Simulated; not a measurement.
**InP (honeycomb monolayer): band edges against the vacuum level**

How far do hybrids and GW move each band edge of InP (honeycomb monolayer) on an absolute scale?

Method: density functionals and G0W0, plane waves, PAW, Coulomb interaction cut off across the vacuum.

## 1. The starting structure

The cell holds 2 atoms: 1 In and 1 P. Cell: a = 4.172 Å, b = 4.172 Å, c = 24.200 Å, α = 90.0°, β = 90.0°, γ = 120.0°. Vacuum lies along c.

The structure was relaxed with PBEsol. The runs that relaxed it are not among those shown. The Coulomb interaction is cut off across the vacuum.

## 2. PBEsol, 6×6×1 mesh

Levels along a band path, at the cheap level, show where the edges lie and whether the meshes to come will hold them.

This step: DFT, PBEsol, plane waves, PAW; PAW set soft_1.

input.yaml

```yaml
crystal:
  lattice:
    - [4.1722798442, 0.0, 0.0]
    - [-2.0861399221, 3.6133003367, 0.0]
    - [0.0, 0.0, 24.2]
  atoms:
    - { symbol: In, position: [0.3333333333, 0.6666666667, 0.4901038385] }
    - { symbol: P, position: [0.6666666667, 0.3333333333, 0.5098961615] }
  periodic: [true, true, false]
kpoints:
  mp_grid: { grid: [6, 6, 1] }
  band_path:
    path:
      - [0, 0, 0]
      - [0.5, 0, 0]
      - [0.3333333333333, 0.3333333333333, 0]
      - [0, 0, 0]
    npoints: 10
hamiltonian:
  xc: pbesol
  pseudopotentials: { kind: paw, paw: { folder: soft_1 }, xc_functional: pbe }
scf:
  occupations: { method: fermi_dirac, width: 0.02 }
  n_extra_bands: 4
output:
  eigenvalues: true
  write_density: true
  write_potential: true
  elf: true
  volumetric_format: npy
```

Command:

```bash
$ dft run input.yaml --threads 8 --pin off --max-ram 17510MiB --backend cpu --events-out ev --progress --plain --runs-dir out
```

Numbers of over 12 decimals in the logs are rounded to 6 here.

Log:

```text
scf.n_extra_bands = 4 over 9 filled bands (N_el = 18.0): the run solves 13 bands
Engine: dft, aarch64-unknown-linux-gnu
Pseudopotentials: kind: paw
Pseudopotential: In, paw, valence charge 13, recommended cutoff 420 eV (normal), soft_1/In.paw
Pseudopotential: P, paw, valence charge 5, recommended cutoff 420 eV (normal), soft_1/P.paw
Functional definition: PBEsol
  exchange = pbesol_x
  correlation = pbesol_c
Crystal: 2 atoms, lattice volume = 364.832 Å³
Basis set: ecut = 420 eV, 7035 PW (Γ)
Bands: 13, of which v1, the nominal top of the filled ones, is band 9 counted from 1 (8 counted from 0)
Symmetry: 6 space group operations
Space group: P3m1 (ITA 156), of the structure as read, at distance tolerance 7.1e-5 Å
k-points: 7 of 36 (time reversal used)
Non-local potential: In, projectors of the file, l = 0: 2, l = 1: 2, l = 2: 2, l = 3: 1
Non-local potential: P, projectors of the file, l = 0: 2, l = 1: 2, l = 2: 1
PAW form: soft (Blöchl's): semilocal exchange-correlation on the pseudo side does not see the compensation charge
PAW frozen core: In, regenerated for the run's functional, and the local potential with it (the file was generated under x = pbe(κ = 0.804, μ = 0.219515), c = pbe(β = 0.066725))
PAW frozen core: P, regenerated for the run's functional, and the local potential with it (the file was generated under x = pbe(κ = 0.804, μ = 0.219515), c = pbe(β = 0.066725))
PAW one-centre angular grid: In, 590 points (default); XC on 64 Gauss nodes
PAW one-centre angular grid: P, 110 points (default); XC on 64 Gauss nodes
Initial density: superposition of atomic densities (neutral atoms: chi_scale 0, normalization atom)
Initial wavefunctions: pseudopotential atomic-orbital guess
Functional: x = pbesol(κ = 0.804, μ = 0.123457), c = pbesol(β = 0.046)
SCF iter   1: F=—  HF=-6265.535654 eV  |F-HF|=—  |Δ(HF+E_count)|=         —  Δρ=1.60e-2  dr2=2.36e0  ethr=3.10e-3  ⟨swp⟩=12.6  Hψ=956  notcnv=0
preconditioner: auto → none  [insulator: Δε(μ)=1.606 eV  Ē_g=13.724 eV  σ=0.020 eV  W_gap=1.00  n_scr=12 (ndim 8)  ℏωp=8.2 eV  f_vac=0.767  D(μ)=0.00/eV (n_scr^D=0)  ε∞_Penn≈1.4]
SCF iter   2: F=—  HF=-6265.246852 eV  |F-HF|=—  |Δ(HF+E_count)|=   2.89e-1  Δρ=1.08e-2  dr2=1.92e0  ethr=3.10e-3  ⟨swp⟩=4.4  Hψ=306  notcnv=0
SCF iter   3: F=—  HF=-6264.939244 eV  |F-HF|=—  |Δ(HF+E_count)|=   3.08e-1  Δρ=4.89e-3  dr2=2.42e-1  ethr=3.10e-3  ⟨swp⟩=5.0  Hψ=389  notcnv=0
SCF iter   4: F=—  HF=-6264.895249 eV  |F-HF|=—  |Δ(HF+E_count)|=   4.40e-2  Δρ=2.42e-3  dr2=2.13e-2  ethr=1.34e-3  ⟨swp⟩=4.1  Hψ=247  notcnv=0
SCF iter   5: F=—  HF=-6264.894002 eV  |F-HF|=—  |Δ(HF+E_count)|=   1.25e-3  Δρ=4.83e-4  dr2=2.24e-3  ethr=1.18e-4  ⟨swp⟩=4.6  Hψ=244  notcnv=0
SCF iter   6: F=—  HF=-6264.893622 eV  |F-HF|=—  |Δ(HF+E_count)|=   3.80e-4  Δρ=1.14e-4  dr2=1.24e-4  ethr=1.24e-5  ⟨swp⟩=3.3  Hψ=202  notcnv=0
SCF iter   7: F=—  HF=-6264.893606 eV  |F-HF|=—  |Δ(HF+E_count)|=   1.60e-5  Δρ=2.30e-5  dr2=1.97e-6  ethr=6.90e-7  ⟨swp⟩=2.7  Hψ=163  notcnv=0
SCF iter   8: F=—  HF=-6264.893569 eV  |F-HF|=—  |Δ(HF+E_count)|=   3.73e-5  Δρ=6.97e-6  dr2=5.55e-7  ethr=1.09e-8  ⟨swp⟩=3.3  Hψ=198  notcnv=0
SCF iter   9: F=-6264.893569 eV  HF=-6264.893569 eV  |F-HF|=7.95e-10  |Δ(HF+E_count)|=  8.77e-10  Δρ=9.20e-7  dr2=3.56e-9  ethr=5.56e-10  ⟨swp⟩=4.9  Hψ=493  notcnv=0
SCF 1 converged in 9 iterations: F = -6264.893569 eV  dr2 = 3.56e-9
[...]
NSCF: frozen V_eff on 31 k-points
WARN: The output density's exchange-correlation potential varies sharply where the density is thin. Do not read a vacuum level from v_tot or v_xc, or from such a field of the output density. On a cell that repeats whose density bears no net charge and no dipole along the vacuum's axis use v_es (v_loc + v_h of the components); under efield.dipole_correction with no amplitude use v_es + v_field, which holds any externa [...]
SCF converged after 9 iterations
Free energy (F): -6264.893569 eV
Harris-Foulkes:  -6264.893569 eV  (|F-HF|=7.95e-10)
Internal energy: -6264.893569 eV  (E = F + TS)
E sigma→0 (E₀):  -6264.893569 eV
Fermi energy:    -4.627594 eV
--- Per-component energies (eV) ---
  E_band       = -264.663217
  E_kinetic    = 285.664912
  E_local      = -11742.806852  (includes V_loc(G=0)·N_el)
  E_nonlocal   = 361.031751
  E_hartree    = 5632.397502
  E_xc         = -212.414092
  E_vxc        = -148.708340  (∫ρ·V_xc dr)
  E_paw        = -4681.011111  (= ΣΔE_a)
  E_vpaw       = -284.639956  (= ΣTr[D̂ρ^β])
  E_aug_tail   = 0.000141  (compensation charges beyond the density's cutoff)
  E_ewald      = 4091.962180
  E_core_change = 0.282000  (= ΣΔE_core)
  E_smearing   = -0.000000  (= −TS)
  E_closure    = -0.000000  (closes the sum)
  Σ components = -6264.893569   (vs F -6264.893569, Δ=0.00e0)
--- Band table (eV; the first three rows and the last of 7) ---
  k-point 0: bands = [... 5 lower, -15.4009, -7.2229, -5.3932, -5.3932, -4.0526, -1.5553, -0.2637, -0.2637]
  k-point 1: bands = [... 5 lower, -15.1602, -7.5928, -6.5908, -5.8272, -2.8586, -1.4208 (-1.4208°), -0.3539, 0.1051]
  k-point 2: bands = [... 5 lower, -14.5214, -9.5119, -6.4929, -6.0888, -2.8295, -1.9914, 0.2258, 1.0240]
  k-point 6: bands = [... 5 lower, -13.7726, -10.4893, -8.2214, -5.2164, -3.0544, 0.2111, 0.2982, 1.7178]
  ° read free of the cell's end (the report's vacuum.weakly_bound_levels)
```

The job ended after 1.9 s (8 threads of Arm Neoverse V1, shared host; peak memory 0.59 GiB).

This step gave:

```yaml
filled_bands: 9
gap: 1.164 eV
valence_top_at: K
conduction_bottom_at: Γ
least_direct_gap: 1.341 eV
cell_height: 24.2 Å
thickness_between_outer_atoms: 0.4790 Å
ionisation_potential_top_face: 5.688 eV
electron_affinity_top_face: 4.524 eV
```

The gap is indirect, with the least direct gap 0.18 eV higher.

Table of planar mean of the electrostatic potential energy by height above the sheet's middle:

```
height above the sheet's middle (Å)  planar mean of the electrostatic potential energy (eV)
                              -7.17                                                  -0.471
                              -6.72                                                  -0.471
                              -6.42                                                  -0.471
                              -5.98                                                  -0.471
                              -5.68                                                  -0.471
                              -5.23                                                  -0.471
                              -4.78                                                  -0.472
                              -4.48                                                  -0.472
                              -4.03                                                  -0.473
                              -3.73                                                  -0.475
                              -3.29                                                  -0.484
                              -2.84                                                  -0.512
                              -2.54                                                  -0.559
                              -2.09                                                  -0.754
                              -1.79                                                   -1.08
                              -1.34                                                   -2.42
                              -0.90                                                   -6.91
                              -0.60                                                   -10.8
                              -0.15                                                   -16.2
                               0.15                                                   -16.6
                               0.60                                                   -10.9
                               0.90                                                   -5.58
                               1.34                                                   -1.30
                               1.79                                                 -0.0381
                               2.09                                                   0.251
                               2.54                                                   0.409
                               2.84                                                   0.444
                               3.29                                                   0.464
                               3.73                                                   0.469
                               4.03                                                   0.470
                               4.48                                                   0.471
                               4.78                                                   0.471
                               5.23                                                   0.471
                               5.68                                                   0.471
                               5.98                                                   0.471
                               6.42                                                   0.471
                               6.72                                                   0.471
                               7.17                                                   0.471
```

## 3. r2SCAN, 6×6×1 mesh

The meta-GGA depends on the orbitals through the kinetic-energy density, which usually opens the gap somewhat.

This step: DFT, r2SCAN, plane waves, PAW; PAW set soft_1.

input.yaml

```yaml
crystal:
  lattice:
    - [4.1722798442, 0.0, 0.0]
    - [-2.0861399221, 3.6133003367, 0.0]
    - [0.0, 0.0, 24.2]
  atoms:
    - { symbol: In, position: [0.3333333333, 0.6666666667, 0.4901038385] }
    - { symbol: P, position: [0.6666666667, 0.3333333333, 0.5098961615] }
  periodic: [true, true, false]
kpoints:
  mp_grid: { grid: [6, 6, 1] }
  band_path:
    path: [[0.0, 0.0, 0.0], [0.5, 0.0, 0.0], [0.3333333333, 0.3333333333, 0.0]]
    npoints: 1
hamiltonian:
  xc: r2scan
  pseudopotentials: { kind: paw, paw: { folder: soft_1 } }
scf:
  occupations: { method: fixed }
  n_extra_bands: 4
output:
  eigenvalues: true
```

Log:

```text
[...]
Crystal: 2 atoms, lattice volume = 364.832 Å³
Basis set: ecut = 500 eV, 9335 PW (Γ), exchange–correlation on 128×128×720 points (64 copies of the dense FFT grid, shifted against one another)
Bands: 13, of which v1, the nominal top of the filled ones, is band 9 counted from 1 (8 counted from 0)
Symmetry: 6 space group operations
[...]
k-points: 7 of 36 (time reversal used)
[...]
SCF iter   1: F=—  HF=-6371.212697 eV  |F-HF|=—  |Δ(HF+E_count)|=         —  Δρ=1.60e-2  dr2=2.24e0  dr2_τ=3.17e-2  ethr=3.10e-3  ⟨swp⟩=7.7  Hψ=643  notcnv=0  defer=14
[...]
SCF iter   9: F=-6370.754894 eV  HF=-6370.754894 eV  |F-HF|=2.03e-9  |Δ(HF+E_count)|=   1.05e-7  Δρ=9.19e-7  dr2=5.99e-9  dr2_τ=1.07e-10  ethr=5.56e-10  ⟨swp⟩=13.7  Hψ=693  notcnv=0
SCF 1 converged in 9 iterations: F = -6370.754894 eV  dr2 = 5.99e-9
[...]
NSCF: frozen V_eff on 3 k-points
SCF converged after 9 iterations
Free energy (F): -6370.754894 eV
[...]
Internal energy: -6370.754894 eV  (E = F + TS)
E sigma→0 (E₀):  -6370.754894 eV
Fermi energy:    -5.342540 eV
[...]
--- Band table (eV; the first three rows and the last of 7) ---
  k-point 0: bands = [... 5 lower, -15.9221, -7.3773, -5.4922, -5.4922, -3.6855, -1.3496 (-1.3502°), -0.0852, 0.0597]
  k-point 1: bands = [... 5 lower, -15.6718, -7.6744, -6.7274, -5.9381, -2.5781, -1.1687 (-1.1689°), -0.0520, 0.2704]
  k-point 2: bands = [... 5 lower, -15.0127, -9.6500, -6.6283, -6.2215, -2.5874, -1.7212, 0.4663, 1.2231]
  k-point 6: bands = [... 5 lower, -14.2538, -10.6412, -8.3871, -5.3425, -2.8839, 0.4743, 0.7127, 2.0751]
  ° read free of the cell's end (the report's vacuum.weakly_bound_levels)
```

The job ended after 2.9 s (8 threads; peak memory 1.2 GiB).

Numbers from this step:

| Property | Result |
| --- | --- |
| gap | 1.657 eV |
| valence top at | K |
| conduction bottom at | Γ |
| least direct gap | 1.807 eV |
| cell height | 24.2 Å |
| thickness between outer atoms | 0.4790 Å |
| ionisation potential (top face) | 5.883 eV |
| electron affinity (top face) | 4.226 eV |

The gap stands +0.49 eV against PBEsol.

## 4. HSE06, 3×3×1 mesh

HSE06 mixes in a quarter of exact exchange at short range. Exchange couples all pairs of k points, which makes a full band path dear, so levels are read on the mesh and at chosen points.

This step: DFT, HSE06, plane waves, PAW; PAW set soft_1.

Changes to input.yaml since step 3:

```diff
@@ -10,3 +10,3 @@
 kpoints:
-  mp_grid: { grid: [6, 6, 1] }
+  mp_grid: { grid: [3, 3, 1] }
   band_path:
@@ -15,3 +15,3 @@
 hamiltonian:
-  xc: r2scan
+  xc: hse06
   pseudopotentials: { kind: paw, paw: { folder: soft_1 } }
@@ -20,2 +20,3 @@
   n_extra_bands: 4
+  convergence: { dr2_threshold: 1.0e-10 }
 output:
```

Log:

```text
[...]
davidson cushion auto → on  (no smearing: the cushion is to keep the highest requested band from converging to the state above it; pin scf.eigensolver.cushion to override)
Crystal: 2 atoms, lattice volume = 364.832 Å³
Basis set: ecut = 420 eV, 7035 PW (Γ)
Bands: 13, of which v1, the nominal top of the filled ones, is band 9 counted from 1 (8 counted from 0)
Symmetry: 6 space group operations
[...]
k-points: 3 of 9 (time reversal used)
[...]
Internal energy: -6357.397479 eV  (E = F + TS)
E sigma→0 (E₀):  -6357.397479 eV
Fermi energy:    -5.514474 eV
[...]
--- Band table (eV) ---
  k-point 0: bands = [... 5 lower, -16.7664, -7.6908, -5.7258, -5.7258, -3.4301, -1.3925, -0.1700, 0.2897]
  k-point 1: bands = [... 5 lower, -15.8053, -10.0740, -6.8915, -6.4397, -2.2918, -1.5259, 0.3494, 1.1013]
  k-point 2: bands = [... 5 lower, -15.0090, -11.1366, -8.6970, -5.5145, -2.6345, 0.5883, 1.1040, 1.9916]
  the weakly bound empty levels are not read free of the cell's end (exact_exchange)
[key lines of the parts left out:]
Free energy (F): -6357.397479 eV
```

Elapsed: 9.1 s, on 8 threads; peak memory 0.86 GiB; 50 s of CPU time.

This step gave:

* gap: 2.084 eV
* valence top at: K
* conduction bottom at: Γ
* least direct gap: 2.296 eV
* ionisation potential (top face): 6.074 eV
* electron affinity (top face): 3.990 eV

The gap stands +0.92 eV against PBEsol.

## 5. PBE0, 3×3×1 mesh

PBE0 differs from HSE06 by long-range exchange, so the pair shows what that tail is worth.

This step: DFT, PBE0, plane waves, PAW; PAW set soft_1.

Changes to input.yaml since step 4:

```diff
@@ -15,3 +15,3 @@
 hamiltonian:
-  xc: hse06
+  xc: pbe0
   pseudopotentials: { kind: paw, paw: { folder: soft_1 } }
@@ -20,4 +20,7 @@
   n_extra_bands: 4
-  convergence: { dr2_threshold: 1.0e-10 }
 output:
   eigenvalues: true
+  write_density: true
+  write_potential: true
+  elf: true
+  volumetric_format: npy
```

Log:

```text
[...]
Crystal: 2 atoms, lattice volume = 364.832 Å³
Basis set: ecut = 420 eV, 7035 PW (Γ)
Bands: 13, of which v1, the nominal top of the filled ones, is band 9 counted from 1 (8 counted from 0)
Symmetry: 6 space group operations
[...]
k-points: 3 of 9 (time reversal used)
[...]
Internal energy: -6356.872548 eV  (E = F + TS)
E sigma→0 (E₀):  -6356.872548 eV
Fermi energy:    -5.877511 eV
[...]
--- Band table (eV) ---
  k-point 0: bands = [... 5 lower, -17.1981, -8.1133, -6.0933, -6.0933, -3.0793, -1.1022, -0.0653, 0.4755]
  k-point 1: bands = [... 5 lower, -16.2343, -10.4816, -7.2703, -6.8248, -1.9399, -1.1787, 0.5911, 1.2664]
  k-point 2: bands = [... 5 lower, -15.4346, -11.5573, -9.0889, -5.8775, -2.2959, 0.9346, 1.4826, 2.3146]
  the weakly bound empty levels are not read free of the cell's end (exact_exchange)
[key lines of the parts left out:]
Free energy (F): -6356.872548 eV
```

It took 8.8 s on 8 threads; peak memory 0.86 GiB; 48 s of CPU time.

This step gave:

```
gap                             : 2.798 eV
valence top at                  : K
conduction bottom at            : Γ
least direct gap                : 3.014 eV
ionisation potential (top face) : 6.442 eV
electron affinity (top face)    : 3.644 eV
```

The gap stands +1.63 eV against PBEsol.

(Part 1 of 2 ends here.)

[Paths, hosts, dates, memory and timing lines, banners, echoed tables and standing remarks are left out of the program output.]

[Logs are printed without paths, hosts, clocks, repeated set-up lines and the standing remarks that a program may print on its own settings, such as how far it seeks lower states.]

[Runs of the session that timed out or met a known fault of the program may be left out.]

[Cells called generated may have been cut or substituted from an entry of the Crystallography Open Database or the Materials Project.]

[Hosts, paths, dates, database ids (printed as entryN), source tags and the programs' standing remarks are cut or masked in the printed files.]
